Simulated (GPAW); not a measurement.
# Core-hole calculation of the V K edge in VN2 (I4/mcm)

What does one-electron theory with a core hole give for the V K edge of VN2 (I4/mcm)?

Method: X-ray absorption from dipole matrix elements to empty bands, plane-wave PAW LDA, in GPAW 26.7.0.

## 1. The starting structure

It takes space group I4/mcm (No. 140, tetragonal). Conventional cell: a = 4.301 Å, b = 4.301 Å, c = 4.983 Å, α = 90.00°, β = 90.00°, γ = 90.00°. V has 8 N at 2.13 Å nearest. Nearest to N lie 1 N at 1.40 Å and 4 V at 2.13 Å. Farther neighbours and most contacts between anions are not listed.

Coordinates:

```cif
data_structure
_symmetry_space_group_name_H-M 'I4/mcm'
_symmetry_Int_Tables_number 140
_cell_length_a 4.3015
_cell_length_b 4.3015
_cell_length_c 4.9827
_cell_angle_alpha 90.000
_cell_angle_beta 90.000
_cell_angle_gamma 90.000
_cell_volume 92.19
loop_
_atom_site_label
_atom_site_type_symbol
_atom_site_symmetry_multiplicity
_atom_site_Wyckoff_symbol
_atom_site_fract_x
_atom_site_fract_y
_atom_site_fract_z
_atom_site_occupancy
V1 V 4 a 0.00000 0.00000 0.75000 1
N1 N 8 h 0.11510 0.38490 0.00000 1
```

## 2. The field without a hole

A plain self-consistent run shows whether there is a gap and which moments survive; both decide the set-up of the core-hole run.

Contents of scf.py:

```python
import numpy as np
from ase import Atoms
from ase.parallel import parprint, paropen
from gpaw import GPAW, PW, FermiDirac, Mixer, MixerDif, setup_paths
from gpaw.test import gen
setup_paths.insert(0, '.')
gen('V', name='nch1s', xcname='LDA', corehole=(1, 0, 0), write_xml=True)
from gpaw.mpi import world
world.barrier()

atoms = Atoms('V2N4',
    cell=[[-2.15075, 2.15075, 2.49135],
     [2.15075, -2.15075, 2.49135],
     [2.15075, 2.15075, -2.49135]],
    scaled_positions=[[0.75, 0.75, 0],
     [0.25, 0.25, 0],
     [0.3849, 0.1151, 0.5],
     [0.8849, 0.3849, 0.2698],
     [0.6151, 0.8849, 0.5],
     [0.1151, 0.6151, 0.7302]],
    magmoms=[2.0, -2.0, 0.0, 0.0, 0.0, 0.0],
    pbc=True)
atoms.calc = calc = GPAW(legacy_gpaw=True, mode=PW(500), xc='LDA', setups={0: 'nch1s'},
    kpts={'size': (8, 8, 8), 'gamma': True}, occupations=FermiDirac(0.05),
    charge=0, mixer=MixerDif(0.05, 8, 50), maxiter=150,
    convergence={'density': 0.0001}, txt='scf.txt')
energy = atoms.get_potential_energy() + calc.get_reference_energy()
ef = calc.get_fermi_level()
out = dict(energy=energy, fermi=ef, forces=atoms.get_forces().tolist(), magmoms=atoms.get_magnetic_moments().tolist())
parprint(f'all-electron energy {energy:.4f} eV, Fermi level {ef:.4f} eV')
ev = np.array([[calc.get_eigenvalues(k, s) for k in range(len(calc.get_ibz_k_points()))] for s in range(calc.get_number_of_spins())])
out['homo'], out['lumo'], out['counts'] = ev[ev < ef].max(), ev[ev > ef].min(), sorted(set((ev < ef).sum((0, 2)).tolist()))
out['filled'] = (ev[:, 0] < ef).sum(1).tolist()
import json
with paropen('out.json', 'w') as f:
    json.dump(out, f)
```

Command:

```bash
OMP_NUM_THREADS=1 mpirun -n 4 gpaw python scf.py
```

Numbers of over 12 decimals in the logs are rounded to 6 here.

The program printed:

```text
Input parameters:
  convergence: {density: 0.0001}
  kpts: {gamma: True,
         size: (8, 8, 8)}
  maxiter: 150
  mixer: {backend: pulay,
          beta: 0.05,
          method: difference,
          nmaxold: 8,
          weight: 50}
  mode: {ecut: 500.0,
         name: pw}
  occupations: {fixmagmom: False,
                name: fermi-dirac,
                width: 0.05}
  setups: {0: nch1s}

Initialize ...

[... PAW data sets ...]

Reference energy: -57418.701443  # eV

Spin-polarized calculation.
Initial magnetic moment: 0.000000

[... convergence settings ...]
Symmetries present (total): 4
  [... symmetry matrices ...]

512 k-points: 8 x 8 x 8 Monkhorst-Pack grid + [1/16,1/16,1/16]
78 k-points in the irreducible part of the Brillouin zone
       k-points in crystal coordinates                weights
   0:     0.00000000    0.00000000    0.00000000          1/512
   1:     0.12500000   -0.12500000    0.00000000          4/512
   2:     0.12500000   -0.12500000    0.12500000          4/512
   3:     0.12500000    0.00000000    0.00000000          8/512
   4:     0.12500000    0.12500000   -0.12500000          2/512
   5:     0.25000000   -0.25000000   -0.12500000          4/512
   6:     0.25000000   -0.25000000    0.00000000          4/512
   7:     0.25000000   -0.25000000    0.12500000          4/512
   8:     0.25000000   -0.25000000    0.25000000          4/512
   9:     0.25000000   -0.12500000   -0.12500000          8/512
          ...
  77:     0.50000000    0.50000000    0.50000000          1/512

Wave functions: Plane wave expansion
  Cutoff energy: 500.000 eV
  Number of coefficients (min, max): 1145, 1185
  Pulay-stress correction: 0.000000 eV/Ang^3 (de/decut=0.000000)
  Using FFTW library
  Wavefunction extrapolation:
    Improved wavefunction reuse through dual PAW basis

Occupation numbers: Fermi-Dirac:
  width: 0.0500  # eV

Eigensolver
   Davidson(niter=2)

Densities:
  Coarse grid: 21*21*21 grid
  Fine grid: 42*42*42 grid
  Total Charge: 0.000000

Density mixing:
  Method: difference
  Backend: pulay
  Linear mixing parameter: 0.05
  old densities: 8
  Width of damping distribution: 1.1
  Damping of long wavelength oscillations: 50

[... Hamiltonian set-up ...]
Number of atoms: 6
Number of atomic orbitals: 42
Number of bands in calculation: 32
Number of valence electrons: 46
Bands to converge: occupied

... initialized

Initializing position-dependent things.

Density initialized from atomic densities
Creating initial wave functions:
  32 bands from LCAO basis set

        V
             N

        V N
               N

Atomic positions and initial magnetic moments

Positions:
   0 V      0.000000   -0.000000    3.737025    ( 0.0000,  0.0000,  2.0000)
   1 V      0.000000    0.000000    1.245675    ( 0.0000,  0.0000, -2.0000)
   2 N      0.495103    1.655647    0.000000    ( 0.0000,  0.0000,  0.0000)
   3 N     -0.495103    1.655647    2.491350    ( 0.0000,  0.0000,  0.0000)
   4 N      1.655647    0.495103    2.491350    ( 0.0000,  0.0000,  0.0000)
   5 N      2.645853    0.495103   -0.000000    ( 0.0000,  0.0000,  0.0000)

Unit cell:
           periodic     x           y           z      points  spacing
  1. axis:    yes   -2.150750    2.150750    2.491350    21     0.1550
  2. axis:    yes    2.150750   -2.150750    2.491350    21     0.1550
  3. axis:    yes    2.150750    2.150750   -2.491350    21     0.1448

  Lengths:   3.931701   3.931701   3.931701
  Angles:  113.673308 113.673308 101.359109

Effective grid spacing dv^(1/3) = 0.1707

iter:   1   -59.013211                   +0.0000
iter:   2   -58.522002   -0.63  -1.06    -0.0000
iter:   3   -57.108032   -0.77  -1.13    -0.0000
iter:   4   -57.035264   -2.00  -1.39    +0.0000
iter:   5   -56.940894   -0.99  -1.39    +0.0000
iter:   6   -56.779941   -1.97  -1.71    -0.0000
iter:   7   -56.871200   -2.29  -2.08    -0.0000
iter:   8   -56.746467   -2.25  -1.87    -0.0000
iter:   9   -56.746817   -3.31  -2.84    -0.0000
iter:  10   -56.746734c  -3.97  -2.98    +0.0000
iter:  11   -56.746697c  -4.03  -3.12    +0.0000
iter:  12   -56.746608c  -5.03  -3.60    +0.0000
iter:  13   -56.746622c  -5.86  -3.74    +0.0000
iter:  14   -56.746638c  -5.77  -4.06c   +0.0000
iter:  15   -56.746634c  -6.80  -4.23c   +0.0000
iter:  16   -56.746626c  -6.57  -4.54c   +0.0000
iter:  17   -56.746632c  -6.87  -4.50c   +0.0000
iter:  18   -56.746632c  -7.26  -4.61c   +0.0000
iter:  19   -56.746632c  -8.30c -4.38c   +0.0000

Converged after 19 iterations.

Dipole moment: (0.000000, -0.000000, 0.000000) |e|*Ang

Total magnetic moment: (0.000000, 0.000000, 0.000000)
Local magnetic moments:
   0 V  ( 0.000000,  0.000000,  0.000008)
   1 V  ( 0.000000,  0.000000, -0.000008)
   2 N  ( 0.000000,  0.000000, -0.000000)
   3 N  ( 0.000000,  0.000000, -0.000000)
   4 N  ( 0.000000,  0.000000, -0.000000)
   5 N  ( 0.000000,  0.000000, -0.000000)

Energy contributions relative to reference atoms: (reference = -57418.701443)

Kinetic:         +6.467055
Potential:       -7.891628
External:        +0.000000
XC:             -55.146868
Entropy (-ST):   -0.021661
Local:           -0.164360
SIC:             +0.000000
--------------------------
Free energy:    -56.757462
Extrapolated:   -56.746632

Spin contamination: 0.000010 electrons
Showing only first 2 kpts
                      Up                     Down
 Kpt  Band  Eigenvalues  Occupancy  Eigenvalues  Occupancy
  0    21      9.66641    1.00000      9.66641    1.00000
  0    22      9.66641    1.00000      9.66641    1.00000
  0    23     13.02776    0.00000     13.02776    0.00000
  0    24     13.16158    0.00000     13.16158    0.00000

  1    21      9.72170    1.00000      9.72170    1.00000
  1    22      9.78921    1.00000      9.78921    1.00000
  1    23     12.86122    0.00001     12.86122    0.00001
  1    24     13.15292    0.00000     13.15292    0.00000

Fermi level: 12.26945

No gap
No difference between direct/indirect transitions

Forces in eV/Ang:
  0 V     0.00000    0.00000   -0.00001
  1 V     0.00000    0.00000    0.00001
  2 N    -0.44654    0.44642    0.00000
  3 N     0.44642    0.44654    0.00000
  4 N     0.44654   -0.44642    0.00000
  5 N    -0.44642   -0.44654    0.00000
Scalar-relativistic atomic LDA calculation for V (Vanadium, Z=23)
Core hole in 1s state (1s occupation: 2.0)
600 radial gridpoints.
|------------------------------------------------|
|------------------------------------------------|
[... the atom generator's iteration count ...]

Energy contributions:
-------------------------
Kinetic:     +955.029371
XC:           -43.122236
Potential:  -1858.849044
-------------------------
Total:       -946.941909

state      eigenvalue         ekin         rmax
-----------------------------------------------
1s^2.0 :  -196.597232   257.919670        0.044
2s^2.0 :   -22.085145    45.302139        0.256
2p^6.0 :   -18.478769    44.150141        0.208
3s^2.0 :    -2.565793     9.552670        0.820
3p^6.0 :    -1.615533     8.189495        0.844
3d^3.0 :    -0.197746     4.508086        0.888
4s^2.0 :    -0.178072     0.959169        2.730
4p^0.0 :    -0.056085     0.492748        3.640
-----------------------------------------------
(units: Bohr and Hartree)

Generating PAW setup
Kinetic energy of the core from tauc = 876.584188
Cutoffs:
rc(s)=2.370
rc(p)=2.420
rc(d)=2.210
rc(vbar)=2.310
rc(comp)=2.240
rc(nct)=2.420

Kinetic energy of the core states: 871.344464
Charge: 0.0
Core electrons: 10.0
Valence electrons: 13.0
Pseudo-core charge: 0.000000
Shape function alpha=1.993
Pseudo-electron charge 4.828295
state    eigenvalue         norm
--------------------------------
3s(2) :    -2.565793     0.236428
4s(2) :    -0.178072     1.003464
3p(6) :    -1.615533     0.171625
4p(0) :    -0.056085     0.989693
3d(3) :    -0.197746     0.439587
*d    :     0.802254
--------------------------------

Diagonalizing with gridspacing h=0.050

state   all-electron     PAW
-------------------------------
3s:      -2.565793    -2.566150
3p:      -1.615533    -1.616425
3d:      -0.197746    -0.198316
*f:                    0.067119
-------------------------------
all-electron energy -57475.4481 eV, Fermi level 12.2695 eV
```

Elapsed: 51 s, on 4 MPI ranks of Arm Neoverse V2, shared host; peak memory 0.27 GiB.

The mesh shows no gap, so the system is treated as a metal and the core electron is put at the Fermi level (neutral cell).

## 3. Spectrum without a core hole, V atom 1

This cheap baseline ignores the attraction of the hole: it shows the absorber's empty states as they are in the ground state. The data set with a hole of occupation 0 only carries the core orbital.

The absorber has 8 N at 2.13 Å (8-fold, site symmetry 422).

Contents of xas.py:

```python
import numpy as np
from ase import Atoms
from ase.parallel import parprint, paropen
from gpaw import GPAW, PW, FermiDirac, Mixer, MixerDif, setup_paths
from gpaw.test import gen
setup_paths.insert(0, '.')
gen('V', name='nch1s', xcname='LDA', corehole=(1, 0, 0), write_xml=True)
from gpaw.mpi import world
world.barrier()

atoms = Atoms('V2N4',
    cell=[[-2.15075, 2.15075, 2.49135],
     [2.15075, -2.15075, 2.49135],
     [2.15075, 2.15075, -2.49135]],
    scaled_positions=[[0.75, 0.75, 0],
     [0.25, 0.25, 0],
     [0.3849, 0.1151, 0.5],
     [0.8849, 0.3849, 0.2698],
     [0.6151, 0.8849, 0.5],
     [0.1151, 0.6151, 0.7302]],
    magmoms=[2.0, -2.0, 0.0, 0.0, 0.0, 0.0],
    pbc=True)
atoms.calc = calc = GPAW(legacy_gpaw=True, mode=PW(500), xc='LDA', setups={0: 'nch1s'},
    kpts={'size': (11, 11, 11), 'gamma': True}, occupations=FermiDirac(0.1),
    charge=0, mixer=MixerDif(0.05, 8, 50), maxiter=150,
    convergence={'density': 0.0001}, txt='scf.txt')
energy = atoms.get_potential_energy() + calc.get_reference_energy()
ef = calc.get_fermi_level()
out = dict(energy=energy, fermi=ef, forces=atoms.get_forces().tolist(), magmoms=atoms.get_magnetic_moments().tolist())
parprint(f'all-electron energy {energy:.4f} eV, Fermi level {ef:.4f} eV')
ev = np.array([[calc.get_eigenvalues(k, s) for k in range(len(calc.get_ibz_k_points()))] for s in range(calc.get_number_of_spins())])
out['homo'], out['lumo'], out['counts'] = ev[ev < ef].max(), ev[ev > ef].min(), sorted(set((ev < ef).sum((0, 2)).tolist()))
out['filled'] = (ev[:, 0] < ef).sum(1).tolist()

from ase.units import Ha
from gpaw.xas import dipole_matrix_elements
nb = int(calc.get_number_of_electrons() / 2) + 41
top = nb
nscf = calc.fixed_density(kpts={'size': (6, 6, 6), 'gamma': True},
    convergence={'eigenstates': 1.0}, txt='nscf.txt')
nscf.diagonalize_full_hamiltonian(nbands=nb)
cell = atoms.cell.array
ops = [cell.T @ U.T @ np.linalg.inv(cell.T) for U in nscf.wfs.kd.symmetry.op_scc]
E = np.arange(-25, 34, 0.1)
fwhm = np.interp(E, [4, 25], [1.01, 3.5])
Y, X, zero, highest = 0, 0, 1e9, 1e9
for spin in range(nscf.get_number_of_spins()):
    wfs = nscf.wfs
    A = dipole_matrix_elements(wfs.setups[0])
    eps = np.zeros((wfs.kd.nibzkpts, nb))
    d = np.zeros((3, A.shape[1], wfs.kd.nibzkpts, nb), complex)
    for kpt in wfs.kpt_u:
        if kpt.s == spin and 0 in kpt.P_ani:
            eps[kpt.k] = kpt.eps_n * Ha
            d[:, :, kpt.k] = (kpt.weight * wfs.nspins / 2) ** 0.5 * np.inner(A, kpt.P_ani[0])
    world.sum(eps)
    world.sum(d)
    T = np.einsum('amkn,bmkn->abkn', d, d.conj()).real
    T = sum(np.einsum('ai,ijkn,bj->abkn', R, T, R) for R in ops) / len(ops)
    empty = eps > ef
    zero, highest = min(zero, eps[empty].min()), min(highest, eps[:, top - 1].min())
    lines = [(eps, T, empty)] if spin == 0 else lines + [(eps, T, empty)]
for eps, T, empty in lines:
    f = np.einsum('aakn->akn', T).reshape(3, -1)
    x = eps.ravel() - zero
    w = np.interp(x, E, fwhm) / 2.35482
    g = np.exp(-0.5 * ((E[:, None] - x) / w) ** 2) / (w * (2 * np.pi) ** 0.5)
    Y = Y + (f * empty.ravel()) @ g.T
    X = X + (f * ~empty.ravel()) @ g.T
out.update(E=E.round(2).tolist(), xas=Y.tolist(), xes=X.tolist(), zero=zero, valid=highest - zero, nk=len(eps), nb=nb)
for i in range(0, len(E), 10):
    parprint(f'{E[i]:7.2f}', *(f'{v:10.3e}' for v in Y[:, i]))
import json
with paropen('out.json', 'w') as f:
    json.dump(out, f)
```

Command:

```bash
OMP_NUM_THREADS=1 mpirun -n 4 gpaw python xas.py
```

The program printed:

```text
Input parameters:
  convergence: {density: 0.0001}
  kpts: {gamma: True,
         size: (11, 11, 11)}
  maxiter: 150
  mixer: {backend: pulay,
          beta: 0.05,
          method: difference,
          nmaxold: 8,
          weight: 50}
  mode: {ecut: 500.0,
         name: pw}
  occupations: {fixmagmom: False,
                name: fermi-dirac,
                width: 0.1}
  setups: {0: nch1s}

Initialize ...

[...]
3s:      -2.565793    -2.566150
3p:      -1.615533    -1.616425
3d:      -0.197746    -0.198316
*f:                    0.067119
-------------------------------
all-electron energy -57475.4482 eV, Fermi level 12.2493 eV
 -25.00 2.910e-254 2.910e-254 3.144e-254
 -24.00 1.681e-244 1.681e-244 1.878e-244
 -23.00 6.185e-235 6.185e-235 7.145e-235
 -22.00 1.449e-225 1.449e-225 1.731e-225
[...]
32.00  8.760e-07  8.760e-07  7.182e-07
  33.00  8.165e-07  8.165e-07  6.336e-07
[key lines of the parts left out:]
Converged after 17 iterations.
Dipole moment: (0.000000, -0.000000, -0.000000) |e|*Ang
Free energy:    -56.788933
Fermi level: 12.24935
```

Run time: 2.9 min. Hardware: 4 MPI ranks; peak memory 0.52 GiB.

The V K spectrum, V atom 1, no core hole (energy from the lowest empty level; intensity scaled to a mean of 1 over the first 20 eV; polarised curves are means over the symmetry-equivalent atoms):

| E (eV) | isotropic | ε ⊥ c | ε ∥ c |
| --- | --- | --- | --- |
| -2.0 | 0.00 | 0.00 | 0.00 |
| -1.5 | 0.00 | 0.00 | 0.00 |
| -1.0 | 0.00 | 0.00 | 0.00 |
| -0.5 | 0.02 | 0.02 | 0.02 |
| 0.0 | 0.08 | 0.08 | 0.09 |
| 0.5 | 0.21 | 0.22 | 0.20 |
| 1.0 | 0.29 | 0.33 | 0.22 |
| 1.5 | 0.26 | 0.31 | 0.16 |
| 2.0 | 0.24 | 0.29 | 0.15 |
| 2.5 | 0.30 | 0.35 | 0.21 |
| 3.0 | 0.32 | 0.36 | 0.26 |
| 3.5 | 0.24 | 0.25 | 0.21 |
| 4.0 | 0.14 | 0.13 | 0.16 |
| 4.5 | 0.06 | 0.05 | 0.08 |
| 5.0 | 0.02 | 0.01 | 0.03 |
| 5.5 | 0.00 | 0.00 | 0.01 |
| 6.0 | 0.00 | 0.00 | 0.00 |
| 6.5 | 0.02 | 0.03 | 0.01 |
| 7.0 | 0.08 | 0.10 | 0.06 |
| 7.5 | 0.18 | 0.21 | 0.13 |
| 8.0 | 0.23 | 0.26 | 0.17 |
| 8.5 | 0.18 | 0.21 | 0.13 |
| 9.0 | 0.13 | 0.15 | 0.07 |
| 9.5 | 0.16 | 0.22 | 0.06 |
| 10.0 | 0.34 | 0.45 | 0.12 |
| 10.5 | 0.63 | 0.80 | 0.28 |
| 11.0 | 0.98 | 1.18 | 0.56 |
| 11.5 | 1.36 | 1.57 | 0.95 |
| 12.0 | 1.76 | 1.92 | 1.44 |
| 12.5 | 2.10 | 2.15 | 1.99 |
| 13.0 | 2.28 | 2.15 | 2.55 |
| 13.5 | 2.33 | 1.96 | 3.08 |
| 14.0 | 2.31 | 1.72 | 3.49 |
| 14.5 | 2.28 | 1.57 | 3.71 |
| 15.0 | 2.23 | 1.52 | 3.66 |
| 15.5 | 2.15 | 1.54 | 3.35 |
| 16.0 | 2.02 | 1.60 | 2.85 |
| 16.5 | 1.88 | 1.68 | 2.29 |
| 17.0 | 1.76 | 1.75 | 1.79 |
| 17.5 | 1.70 | 1.83 | 1.44 |
| 18.0 | 1.72 | 1.95 | 1.25 |
| 18.5 | 1.81 | 2.12 | 1.19 |
| 19.0 | 1.97 | 2.36 | 1.19 |
| 19.5 | 2.14 | 2.60 | 1.23 |
| 20.0 | 2.29 | 2.81 | 1.26 |
| 20.5 | 2.37 | 2.91 | 1.29 |
| 21.0 | 2.36 | 2.88 | 1.32 |
| 21.5 | 2.26 | 2.72 | 1.35 |
| 22.0 | 2.08 | 2.43 | 1.37 |
| 22.5 | 1.85 | 2.07 | 1.39 |
| 23.0 | 1.60 | 1.70 | 1.41 |
| 23.5 | 1.39 | 1.38 | 1.42 |
| 24.0 | 1.24 | 1.14 | 1.43 |
| 24.5 | 1.15 | 0.99 | 1.46 |
| 25.0 | 1.11 | 0.92 | 1.50 |
| 25.5 | 1.11 | 0.90 | 1.54 |
| 26.0 | 1.12 | 0.90 | 1.57 |
| 26.5 | 1.13 | 0.92 | 1.56 |
| 27.0 | 1.13 | 0.94 | 1.53 |
| 27.5 | 1.13 | 0.96 | 1.46 |
| 28.0 | 1.12 | 0.99 | 1.38 |
| 28.5 | 1.12 | 1.04 | 1.30 |
| 29.0 | 1.13 | 1.08 | 1.23 |
| 29.5 | 1.14 | 1.12 | 1.17 |
| 30.0 | 1.14 | 1.15 | 1.12 |
| 30.5 | 1.13 | 1.16 | 1.07 |
| 31.0 | 1.12 | 1.16 | 1.03 |
| 31.5 | 1.09 | 1.15 | 0.98 |
| 32.0 | 1.06 | 1.12 | 0.92 |

Main maxima below 30 eV (height): 1.1 eV (0.29), 2.8 eV (0.33), 8.0 eV (0.23), 13.5 eV (2.33) and 20.7 eV (2.38). A K edge sees empty p states. The first eV above the zero hold little dipole weight, as the lowest empty bands are of d character; the main edge, of 4p character, rises through 0.6 near 10 eV above the zero.

The same matrix elements for filled bands give the V K emission of V atom 1 (ground-state approximation; energy from the lowest empty level, largest value 1):

| E (eV) | emission |
| --- | --- |
| -24.00 | 0.00 |
| -23.25 | 0.00 |
| -22.50 | 0.00 |
| -21.75 | 0.04 |
| -21.00 | 0.25 |
| -20.25 | 0.46 |
| -19.50 | 0.20 |
| -18.75 | 0.02 |
| -18.00 | 0.00 |
| -17.25 | 0.00 |
| -16.50 | 0.00 |
| -15.75 | 0.00 |
| -15.00 | 0.00 |
| -14.25 | 0.05 |
| -13.50 | 0.39 |
| -12.75 | 0.96 |
| -12.00 | 0.39 |
| -11.25 | 0.02 |
| -10.50 | 0.02 |
| -9.75 | 0.22 |
| -9.00 | 0.63 |
| -8.25 | 0.73 |
| -7.50 | 0.51 |
| -6.75 | 0.43 |
| -6.00 | 0.41 |
| -5.25 | 0.49 |
| -4.50 | 0.63 |
| -3.75 | 0.86 |
| -3.00 | 0.99 |
| -2.25 | 0.48 |
| -1.50 | 0.13 |
| -0.75 | 0.07 |
| 0.00 | 0.02 |
| 0.75 | 0.00 |
| 1.50 | 0.00 |
| 2.25 | 0.00 |
| 3.00 | 0.00 |

Emission maxima: -20.2 eV (0.46), -12.8 eV (0.96), -8.4 eV (0.75) and -3.2 eV (1.00).

(Continued in part 2 of 3.)

[Banner, clock and machine lines of the logs are left out without a mark of their own.]

[Logs are printed without paths, hosts, clocks, repeated set-up lines and the standing remarks that a program may print on its own settings, such as how far it seeks lower states.]

[Hosts, paths, dates, database ids (printed as entryN), source tags and the programs' standing remarks are cut or masked in the printed files.]

[Lists of maxima count a maximum above −3 eV only where it reaches 4 % of the highest in the window and stands out from its surroundings by 2 % of it (1.5 % where it reaches 55 %); shoulders and weaker maxima are passed over, and of the rest the first, up to two pre-edge ones and the few strongest are named.]
